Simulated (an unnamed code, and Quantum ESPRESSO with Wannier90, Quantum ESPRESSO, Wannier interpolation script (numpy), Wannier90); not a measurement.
# 1 ML V on Ta(001), 1 substrate layers: Hall conductivities by two programs

The same cell of 1 ML V on Ta(001), 1 substrate layers goes through two programs. Which numbers are robust?

Program: unnamed code, and Quantum ESPRESSO with Wannier90. Level of theory: PBE, plane waves, spinors with spin–orbit coupling; Wannier interpolation. Results are calculated unless marked as measured.

## Step 1: Set-up

The cell holds 2 atoms: 1 Ta and 1 V. Its edges and angles: a = 3.303 Å, b = 3.303 Å, c = 15.490 Å, α = 90.0°, β = 90.0°, γ = 90.0°. pseudomorphic film on a typed substrate lattice, hard-sphere layer spacings, unrelaxed, 14 A of vacuum. Vacuum lies along c.

Coordinates:

```cif
data_structure
_symmetry_space_group_name_H-M 'P 1'
_symmetry_Int_Tables_number 1
_cell_length_a 3.3026
_cell_length_b 3.3026
_cell_length_c 15.4899
_cell_angle_alpha 90.000
_cell_angle_beta 90.000
_cell_angle_gamma 90.000
_cell_volume 168.95
loop_
_atom_site_label
_atom_site_type_symbol
_atom_site_fract_x
_atom_site_fract_y
_atom_site_fract_z
_atom_site_occupancy
Ta1 Ta 0.00000 0.00000 0.45191 1
V2 V 0.50000 0.50000 0.54809 1
```

 

## Step 2: Self-consistent run, the unnamed code

Without spin–orbit coupling the anomalous Hall conductivity of a collinear magnet vanishes, so the run uses two-component states. It also sets the energy scale for the windows of the Wannier step. With the coupling on, the direction of the moments lowers the symmetry and decides which components may be finite. A path through the zone is solved too, as a test for the model.

Starting order: parallel moments, majority spin along (0.00, 0.00, 1.00).

The input, input.yaml:

```yaml
crystal:
  lattice:
    - [3.30256, 0.0, 0.0]
    - [0.0, 3.30256, 0.0]
    - [0.0, 0.0, 15.489875]
  atoms:
    - { symbol: Ta, position: [0.0, 0.0, 0.451908] }
    - { symbol: V, position: [0.5, 0.5, 0.548092], spin: 1.5, spin_axis: [0.0, 0.0, 1.0] }
kpoints:
  mp_grid: { grid: [6, 6, 1] }
  band_path:
    path: [[0.0, 0.0, 0.0], [0.0, 0.5, 0.0], [0.5, 0.5, 0.0], [0.0, 0.0, 0.0]]
    npoints: 15
scf:
  occupations: { method: fermi_dirac, width: 0.05 }
  n_extra_bands: 28
  max_iter: 120
  lower_state_search: "off"
hamiltonian:
  xc: pbe
  pseudopotentials: { kind: nc_fr }
magnetization:
  noncollinear: true
  spin_orbit: true
basis:
  ecutwfc: 910.0
output:
  write_bands: true
  eigenvalues: true
checkpoint:
  write: ck
```

On the command line:

```console
> dft run input.yaml --threads 4 --pin off --max-ram 9216MiB --backend cpu --events-out ev --progress --plain --runs-dir out
```

Numbers of over 12 decimals in the logs are rounded to 6 here.

The program printed:

```text
Warning: basis.ecutwfc = 910 eV is below the records' recommended 1142.878222 eV, and the density's cutoff is lower with it unless basis.ecutrho_ratio is high enough to keep the records' density cutoff: compare with a run at a higher cutoff
scf.n_extra_bands = 28 over 26 filled bands (N_el = 26.0): the run solves 54 bands
Engine: dft, x86_64-unknown-linux-gnu
Pseudopotentials: kind: nc_fr
[...]
k-point 0: bands = [... 22 lower, 0.0816, 0.1880, 0.2381, 0.3164, 0.4512, 1.0919, 1.2746, 1.5436, ... 24 higher]
  k-point 1: bands = [... 22 lower, 0.0134, 0.0423, 0.1111, 0.2375, 0.6599, 0.8920, 1.3168, 1.4514, ... 24 higher]
  k-point 2: bands = [... 22 lower, -0.3096, -0.2606, -0.1473, -0.0270, 0.7294, 0.9263, 1.1085, 1.5216, ... 24 higher]
  k-point 9: bands = [... 22 lower, -0.5155, -0.3296, 0.8051, 0.9032, 1.3509, 1.6089, 1.7713, 1.9721, ... 24 higher]
[key lines of the parts left out:]
SCF converged after 19 iterations
Magnetization: |M| = 1.5845 μB,  M = (+0.0000, +0.0000, +1.5845) μB
Free energy (F): -3779.500268 eV
Fermi energy:    0.469353 eV
```

It took 48 s on 4 threads of Intel Xeon Platinum 8375C at 2.90GHz (Ice Lake), shared host; peak memory 2.1 GiB; 3.2 min of CPU time.

This step gave:

```yaml
fermi_energy: 0.4694 eV
magnetization: 1.584 μB
```

The run ends ferromagnetic, in the typed pattern.

The cutoff lies under the one recommended for these potentials, to save time; total energies need not be converged at it.

## Step 3: Wannier functions

Hall sums need up to millions of k-points, far too many to solve directly. Wannier functions carry the Hamiltonian from a coarse mesh to any point. States in the frozen window are kept exactly on the mesh, and the wide outer window gives the s and p orbitals states to project on.

Trial orbitals: Ta 6s, Ta 6p, Ta 5d, V 4s, V 4p and V 3d (36 spinor functions). The windows are counted from the Fermi energy of the run before: outer to 38.0 eV above it, frozen to 3.0 eV.

input.yaml, the sections that differ from step 2:

```yaml
kpoints:
  mp_grid: { grid: [6, 6, 1] }
checkpoint:
  read: ck
  post_process_only: true
output:
  wannier:
    kmesh: [4, 4, 1]
    projections:
      - { species: Ta, l: s, shell: 6 }
      - { species: Ta, l: p, shell: 6 }
      - { species: Ta, l: d, shell: 5 }
      - { species: V, l: s, shell: 4 }
      - { species: V, l: p, shell: 4 }
      - { species: V, l: d, shell: 3 }
    seedname: w
    disentanglement: { window: [-5.14, 38.47], frozen_window: [-5.14, 3.47] }
# crystal, scf, hamiltonian, magnetization, basis: as in step 2
```

The program printed:

```text
[...]
Ta: the file doesn't list 6p, so it is added from the neutral free atom
V: the file doesn't list 4p, so it is added from the neutral free atom
[...]
Crystal: 2 atoms, lattice volume = 168.947 Å³
Basis set: ecut = 910 eV, 10529 PW (Γ)
Bands: 54, of which v1, the nominal top of the filled ones, is band 26 counted from 1 (25 counted from 0)
Symmetry: 4 space group operations + 4 with time reversal
[...]
--- Band table (eV; the first three rows and the last of 10) ---
  k-point 0: bands = [... 22 lower, 0.0816, 0.1880, 0.2381, 0.3164, 0.4512, 1.0919, 1.2746, 1.5436, ... 24 higher]
  k-point 1: bands = [... 22 lower, 0.0134, 0.0423, 0.1111, 0.2375, 0.6599, 0.8920, 1.3168, 1.4514, ... 24 higher]
  k-point 2: bands = [... 22 lower, -0.3096, -0.2606, -0.1473, -0.0270, 0.7294, 0.9263, 1.1085, 1.5216, ... 24 higher]
  k-point 9: bands = [... 22 lower, -0.5155, -0.3296, 0.8051, 0.9032, 1.3509, 1.6089, 1.7713, 1.9721, ... 24 higher]
[key lines of the parts left out:]
Magnetization: |M| = 1.5845 μB,  M = (+0.0000, -0.0000, +1.5845) μB
Free energy (F): -3779.500268 eV
Fermi energy:    0.469353 eV
```

Elapsed: 2.2 min, on 4 threads; peak memory 5.1 GiB; 8.6 min of CPU time.

The run warns that some states missed the solver's threshold; the test on the path below shows whether that reached the model.

The run wrote the overlaps, projections and energies for the next step.

## Step 4: Sums over the zone

The Berry curvature peaks sharply where spin–orbit coupling splits states near the Fermi energy, so the sum is repeated on finer meshes, and a temperature smooths the occupation step.

A script picks the subspace from the projections, lowers the spread by a short descent, and takes spin and orbital operators from the orthonormalised projections. Pairs of states closer than 0.02 eV are damped in the spin and orbital sums (the key broadening serves the optics alone). Meshes are rounded to multiples of the Wannier mesh, and the results are averaged over the point group, which imposes its zeros and equalities. The tops of the windows are set anew from the energies on the Wannier mesh. The cell holds 15.5 Å along the normal, vacuum included. Logs give S/cm of that cell; tables and results give the sheet's conductance, and components with a current or field along the normal have no meaning. The axis is that of the majority spin, which the programs print as a positive magnetization.

The input, berry.in:

```
seed = w
model = projections
fermi_energy = 0.46935
temperature = 200
threads = 4
electrons = 10
moments = -0.000 -0.000 -0.300  0.000 0.000 1.799
meshes = 48 48 1  104 104 1  160 160 1
reduce_mesh = true
outer_window = -5.14 38.38
frozen_window = -5.14 3.47
subspace_iterations = 15
spread_steps = 150
start = atomic
broadening = 0.05
plane = -0.5 -0.5 -0.0  1 0 0  0 1 0
plane_points = 61
node_window = 0.2
node_mesh = 14
tight_binding_limit = true
bands_file = bands.tsv
path = 0 0 0  0 0.5 0  0.5 0.5 0  0 0 0
check_window = 1.5
```

On the command line:

```console
> python berry.py berry.in
```

The program printed:

```text
Wannier interpolation of Berry-phase quantities

 bands 230, functions 36, k-points 16 (4 4 1), neighbours 6
 states in the outer window: 185 to 213; frozen: 20 to 22
 subspace: Omega_I = 35.6941 A^2 after 15 iterations; least singular value of the projections 1.09e-01; spread descent 41 steps; share on the trial orbitals 0.9562
 total spread 50.2687 A^2
   n      centre (A)                     spread (A^2)
   1    0.0000    0.0000    7.8147     1.2559
   2    0.0000    0.0000    7.8099     1.2932
   3    0.0000    0.0000    5.6380     1.7906
   4    0.0000    0.0000    5.6290     1.7751
   5    0.0000    0.0000    6.4063     1.9833
   6    0.0000    0.0000    6.3847     1.9840
[...]
sums are averaged over 8 operations of the point group (4 with time reversal)
 Fermi level of the model for 10 electrons at 200 K: 0.4952 eV (+26 meV from the typed one)

 bands on the path within 1.5 eV of the Fermi level: miss against the run's own, r.m.s. 23.9 meV, largest 128 meV (980 levels)
 model ready after 6 s

 anomalous Hall conductivity at the Fermi level (S/cm)
   mesh            T = 0: yz          zx          xy    |  T: yz          zx          xy       seconds   points summed
   48   48    1          0.0         0.0      -166.9  |         0.0         0.0      -125.5       1.3      2304
  104  104    1          0.0         0.0       -81.2  |         0.0         0.0      -110.6       1.0      1680
  160  160    1          0.0         0.0       -94.5  |         0.0         0.0      -109.2       2.1      3696
 mesh 48 48 1: spin Hall z:xy x:yz y:zx     -30.1      -3.4     -37.3; orbital    1163.8      83.9     553.4; Nernst   0.000   0.000  -0.826
 mesh 104 104 1: spin Hall z:xy x:yz y:zx     -27.1      -3.6     -37.0; orbital    1169.5      84.3     552.4; Nernst   0.000   0.000  -0.966
 mesh 160 160 1: spin Hall z:xy x:yz y:zx     -26.6      -3.6     -37.0; orbital    1169.5      84.3     552.3; Nernst   0.000   0.000  -0.953
 without the off-diagonal position elements, mesh 104 104 1, at T:         0.0         0.0      -113.4
 largest part removed by the averaging on the shifted mesh 48 48 1 (noise of model and mesh): ahc 0, shc 1, ohc 9

 at the Fermi level, T = 200 K: states below 10.000, density of states 1.577 /eV a cell
 anomalous Nernst conductivity yz zx xy (A/(m K)):     0.000     0.000    -0.953
 plasma energies xx yy zz (eV):    1.878    1.878    0.000
 spin moment of the model (muB):    0.000    0.000    1.643
 orbital moment about the atoms (muB):   0.0000   0.0000  -0.0440
 spin Hall conductivity ((hbar/e) S/cm); rows current, columns field
   x         0.0        0.0        0.0
             0.0        0.0       -3.6
             0.0       37.0        0.0
   y         0.0        0.0        3.6
             0.0        0.0        0.0
           -37.0        0.0        0.0
   z         0.0      -26.6        0.0
            26.6        0.0        0.0
             0.0        0.0        0.0
 orbital (atom-centred) Hall conductivity ((hbar/e) S/cm); rows current, columns field
   x         0.0        0.0        0.0
             0.0        0.0       84.3
             0.0     -552.3        0.0
   y         0.0        0.0      -84.3
             0.0        0.0        0.0
           552.3        0.0        0.0
   z         0.0     1169.5        0.0
         -1169.5        0.0        0.0
             0.0        0.0        0.0
 Berry curvature dipole D_ab:   0.0000   0.0192   0.0000  -0.0192   0.0000   0.0000   0.0000   0.0000   0.0000

[...]
curvature map on 61 x 61 points: largest |Omega| x y z (A^2)       20.1       20.1      411.7

 touching points of neighbouring bands within 0.2 eV: 0 found (0 s; the search isn't exhaustive)
    k (fractional)              lower band  E-EF (eV)  Chern number

 done after 13 s
```

The job ended after 14 s (4 threads; peak memory 0.42 GiB).

Counting electrons on the dense mesh moves the Fermi energy by +26 meV from the typed one; the mesh and smearing of the self-consistent run and the miss of the model all enter. All sums of the script use the moved value.

The model follows the run's bands within 1.5 eV of the Fermi energy to 24 meV r.m.s. and 128 meV at worst, inside the 50 and 400 meV that were set as limits.

On the meshes from coarse to fine the Hall conductance at 200 K reads -0.502, -0.442 and -0.437 e²/h. The last step changes it by about 1 %.

On the meshes from coarse to fine the spin Hall component z:xy at 200 K reads -0.120, -0.108 and -0.106 (hbar/e) e²/h. The value is small, and the last step changes it by about 0.002.

T = 200 K, mesh [160, 160, 1]. Table of anomalous Hall conductivity, xy by shift of the Fermi energy, zero at the neutral filling:

```tsv
shift of the Fermi energy (eV)	anomalous Hall conductivity, xy (e²/h)
-1.50	-0.016
-1.35	-1.27
-1.20	0.126
-1.05	-1.65
-0.95	-1.61
-0.80	-1.97
-0.65	0.573
-0.50	1.11
-0.35	1.24
-0.20	-1.59
-0.05	-0.925
0.00	-0.437
0.05	-0.14
0.20	0.319
0.35	-0.078
0.50	-1.06
0.65	1.21
0.80	2.50
0.95	2.49
1.05	2.19
1.20	0.661
1.35	-0.481
1.50	0.558
```

T = 200 K, mesh [160, 160, 1]. The spin Hall conductivity, z:xy by shift of the Fermi energy, zero at the neutral filling:

```tsv
shift of the Fermi energy (eV)	spin Hall conductivity, z:xy ((hbar/e) e²/h)
-1.50	0.122
-1.35	-0.164
-1.20	0.16
-1.05	0.339
-0.95	0.799
-0.80	0.827
-0.65	0.539
-0.50	-0.381
-0.35	-0.535
-0.20	0.498
-0.05	0.091
0.00	-0.106
0.05	-0.12
0.20	-0.142
0.35	-0.098
0.50	0.136
0.65	0
0.80	0.015
0.95	-0.612
1.05	0.743
1.20	0.241
1.35	-0.481
1.50	-0.02
```

## Step 5: The state with spin–orbit coupling, Quantum ESPRESSO

The second program starts from the same cell and the same pattern of moments (typed as fractions of the valence charge, somewhat larger).

Starting order: parallel moments, majority spin along (0.00, 0.00, 1.00).

The input, scf.in:

```
&control
  calculation = 'scf', prefix = 'w', outdir = './tmp', pseudo_dir = './pseudo'
/
&system
  ibrav = 0, nat = 2, ntyp = 2
  ecutwfc = 71
  occupations = 'smearing', smearing = 'fd', degauss = 0.003675
  nbnd = 55
  noncolin = .true., lspinorb = .true.
  starting_magnetization(2) = 0.173, angle1(2) = 0.0000, angle2(2) = 0.0000
/
&electrons
  conv_thr = 1e-09, mixing_beta = 0.4, mixing_mode = 'plain', electron_maxstep = 100
/
CELL_PARAMETERS angstrom
 3.30256000 0.00000000 0.00000000
 0.00000000 3.30256000 0.00000000
 0.00000000 0.00000000 15.48987500
ATOMIC_SPECIES
 Ta 1.0 Ta.upf
 V 1.0 V.upf
ATOMIC_POSITIONS crystal
 Ta 0.00000000 0.00000000 0.45190800
 V 0.50000000 0.50000000 0.54809200
K_POINTS automatic
 6 6 1 0 0 0
```

On the command line:

```console
> OMP_NUM_THREADS=1 mpirun -n 4 pw.x -nk 4 -in scf.in > scf.out
```

The program printed:

```text
[excerpt: banner, timings and solver notes left out]
Program PWSCF v.7.5 starts
     bravais-lattice index     =            0
     lattice parameter (alat)  =       6.2409  a.u.
     unit-cell volume          =    1140.1079 (a.u.)^3
     number of atoms/cell      =            2
     number of atomic types    =            2
     number of electrons       =        26.00
     number of Kohn-Sham states=           55
[...]
Called by *egterg:
     Called by h_psi:
     General routines
     Parallel routines
=------------------------------------------------------------------------------=
   JOB DONE.
=------------------------------------------------------------------------------=
=------------------------------------------------------------------------------=
   JOB DONE.
=------------------------------------------------------------------------------=
[key lines of the parts left out:]
total magnetization       =    -0.00    -0.00     1.58 Bohr mag/cell
!    total energy              =    -277.79018294 Ry
the Fermi energy is     0.4701 ev
convergence has been achieved in  60 iterations
```

Read from the output:

* Fermi energy: 0.4701 eV
* magnetization: 0, 0, 1.58 μB
* absolute magnetization: 3.11 μB

The run ends ferromagnetic, in the typed pattern.

## Step 6: Non-self-consistent run

This interface needs every point of a uniform mesh, without symmetry, and many empty states for the outer window.

The input, nscf.in:

```
&control
  calculation = 'nscf', prefix = 'w', outdir = './tmp', pseudo_dir = './pseudo', verbosity = 'low'
/
&system
  ibrav = 0, nat = 2, ntyp = 2
  ecutwfc = 71
  occupations = 'smearing', smearing = 'fd', degauss = 0.003675
  nbnd = 176
  noncolin = .true., lspinorb = .true.
  starting_magnetization(2) = 0.173, angle1(2) = 0.0000, angle2(2) = 0.0000
  nosym = .true., noinv = .true.
/
&electrons
  conv_thr = 1e-09, mixing_beta = 0.4, mixing_mode = 'plain', electron_maxstep = 100, diago_full_acc = .true.
/
CELL_PARAMETERS angstrom
 3.30256000 0.00000000 0.00000000
 0.00000000 3.30256000 0.00000000
 0.00000000 0.00000000 15.48987500
ATOMIC_SPECIES
 Ta 1.0 Ta.upf
 V 1.0 V.upf
ATOMIC_POSITIONS crystal
 Ta 0.00000000 0.00000000 0.45190800
 V 0.50000000 0.50000000 0.54809200
K_POINTS crystal
16
 0.0000000000 0.0000000000 0.0000000000 0.06250000
 0.0000000000 0.2500000000 0.0000000000 0.06250000
 0.0000000000 0.5000000000 0.0000000000 0.06250000
 ... (the rest of the uniform mesh)
```

On the command line:

```console
> OMP_NUM_THREADS=1 mpirun -n 4 pw.x -nk 4 -in nscf.in > nscf.out
```

The program printed:

```text
[excerpt: banner, timings and solver notes left out]
[banner, memory and clock lines left out]
     bravais-lattice index     =            0
     lattice parameter (alat)  =       6.2409  a.u.
     unit-cell volume          =    1140.1079 (a.u.)^3
     number of atoms/cell      =            2
     number of atomic types    =            2
     number of electrons       =        26.00
     number of Kohn-Sham states=          176
     kinetic-energy cutoff     =      71.0000  Ry
     charge density cutoff     =     284.0000  Ry
[...]
26.7886  26.9173  26.9409  26.9669  27.3295  27.4118  27.4535  27.4964
    27.7302  27.7808  28.5309  28.6224  28.8297  28.8415  28.8720  28.9255
    28.9943  29.1783  29.6176  29.6829  29.8722  29.9245  30.0156  30.1368
    30.3248  30.6314  30.7412  30.7624  31.3921  31.4137  31.5269  31.6286
    31.6818  31.7034  32.0419  32.1002  32.1156  32.1532  32.7027  32.7834
     the Fermi energy is     0.4993 ev
     (compare with:     0.4701 eV, computed in scf)
     XML data file, pseudopotentials, collected wavefunctions
```

## Step 7: The interface to Wannier90

Overlaps between neighbouring points give spreads and the position operator; the spin matrices serve the spin current.

The input, pw2wan.in:

```
&inputpp
  outdir = './tmp', prefix = 'w', seedname = 'w'
  write_mmn = .true., write_amn = .true., write_spn = .true., spn_formatted = .true.
/
```

On the command line:

```console
> OMP_NUM_THREADS=1 mpirun -n 4 pw2wannier90.x -in pw2wan.in > pw2wannier90.out
```

The program printed:

```text
[excerpt: banner, timings and solver notes left out]
[banner, memory and clock lines left out]
     Reading nscf_save data
     ./tmp/w.save/
     IMPORTANT: XC functional enforced from input :
     Exchange-correlation= PBE
                           (   1   4   3   4   0   0   0)
     Any further DFT definition will be discarded
     Please, verify this is what you really want
     Reading collected, re-writing distributed wavefunctions
      Spin CASE ( non-collinear )
  Wannier mode is: standalone
  -----------------
  *** Reading nnkp
  -----------------
[...]
0.000000    0.000000    2.119577  1  1  1    1.000000
[... cut ...]
  *** Compute  A projections
  Number of local k points =       16
  AMN calculated
  ---------------
  *** Compute  M
  ---------------
  Number of local k points =       16
  MMN calculated
  ------------------
  *** Compute  Spin
  ------------------
  Number of local k points =       16
  SPIN calculated
  *** Orbital terms are not computed
  *** SHC terms are not computed
  ----------------
  *** Write bands
  ----------------
  *** Plot info is not printed
  *** Parity info is not printed
  ------------
  *** Stop pp
  ------------
     Internal routines:
     Internal routines:
```

[end of part 1 of 2]

[Logs and program files are shortened in this print: banners, set-up blocks, solver, clock and traceback lines can be left out without a mark of their own.]

[Logs are printed without paths, hosts, clocks, repeated set-up lines and the standing remarks that a program may print on its own settings, such as how far it seeks lower states.]

[Hosts, paths, dates, database ids (printed as entryN), source tags and the programs' standing remarks are cut or masked in the printed files.]

[Where a cell is said to come from a database of computed structures, the database is the Materials Project.]

[Lattice constants of own cells that a recipe calls measured were typed without a cited source.]
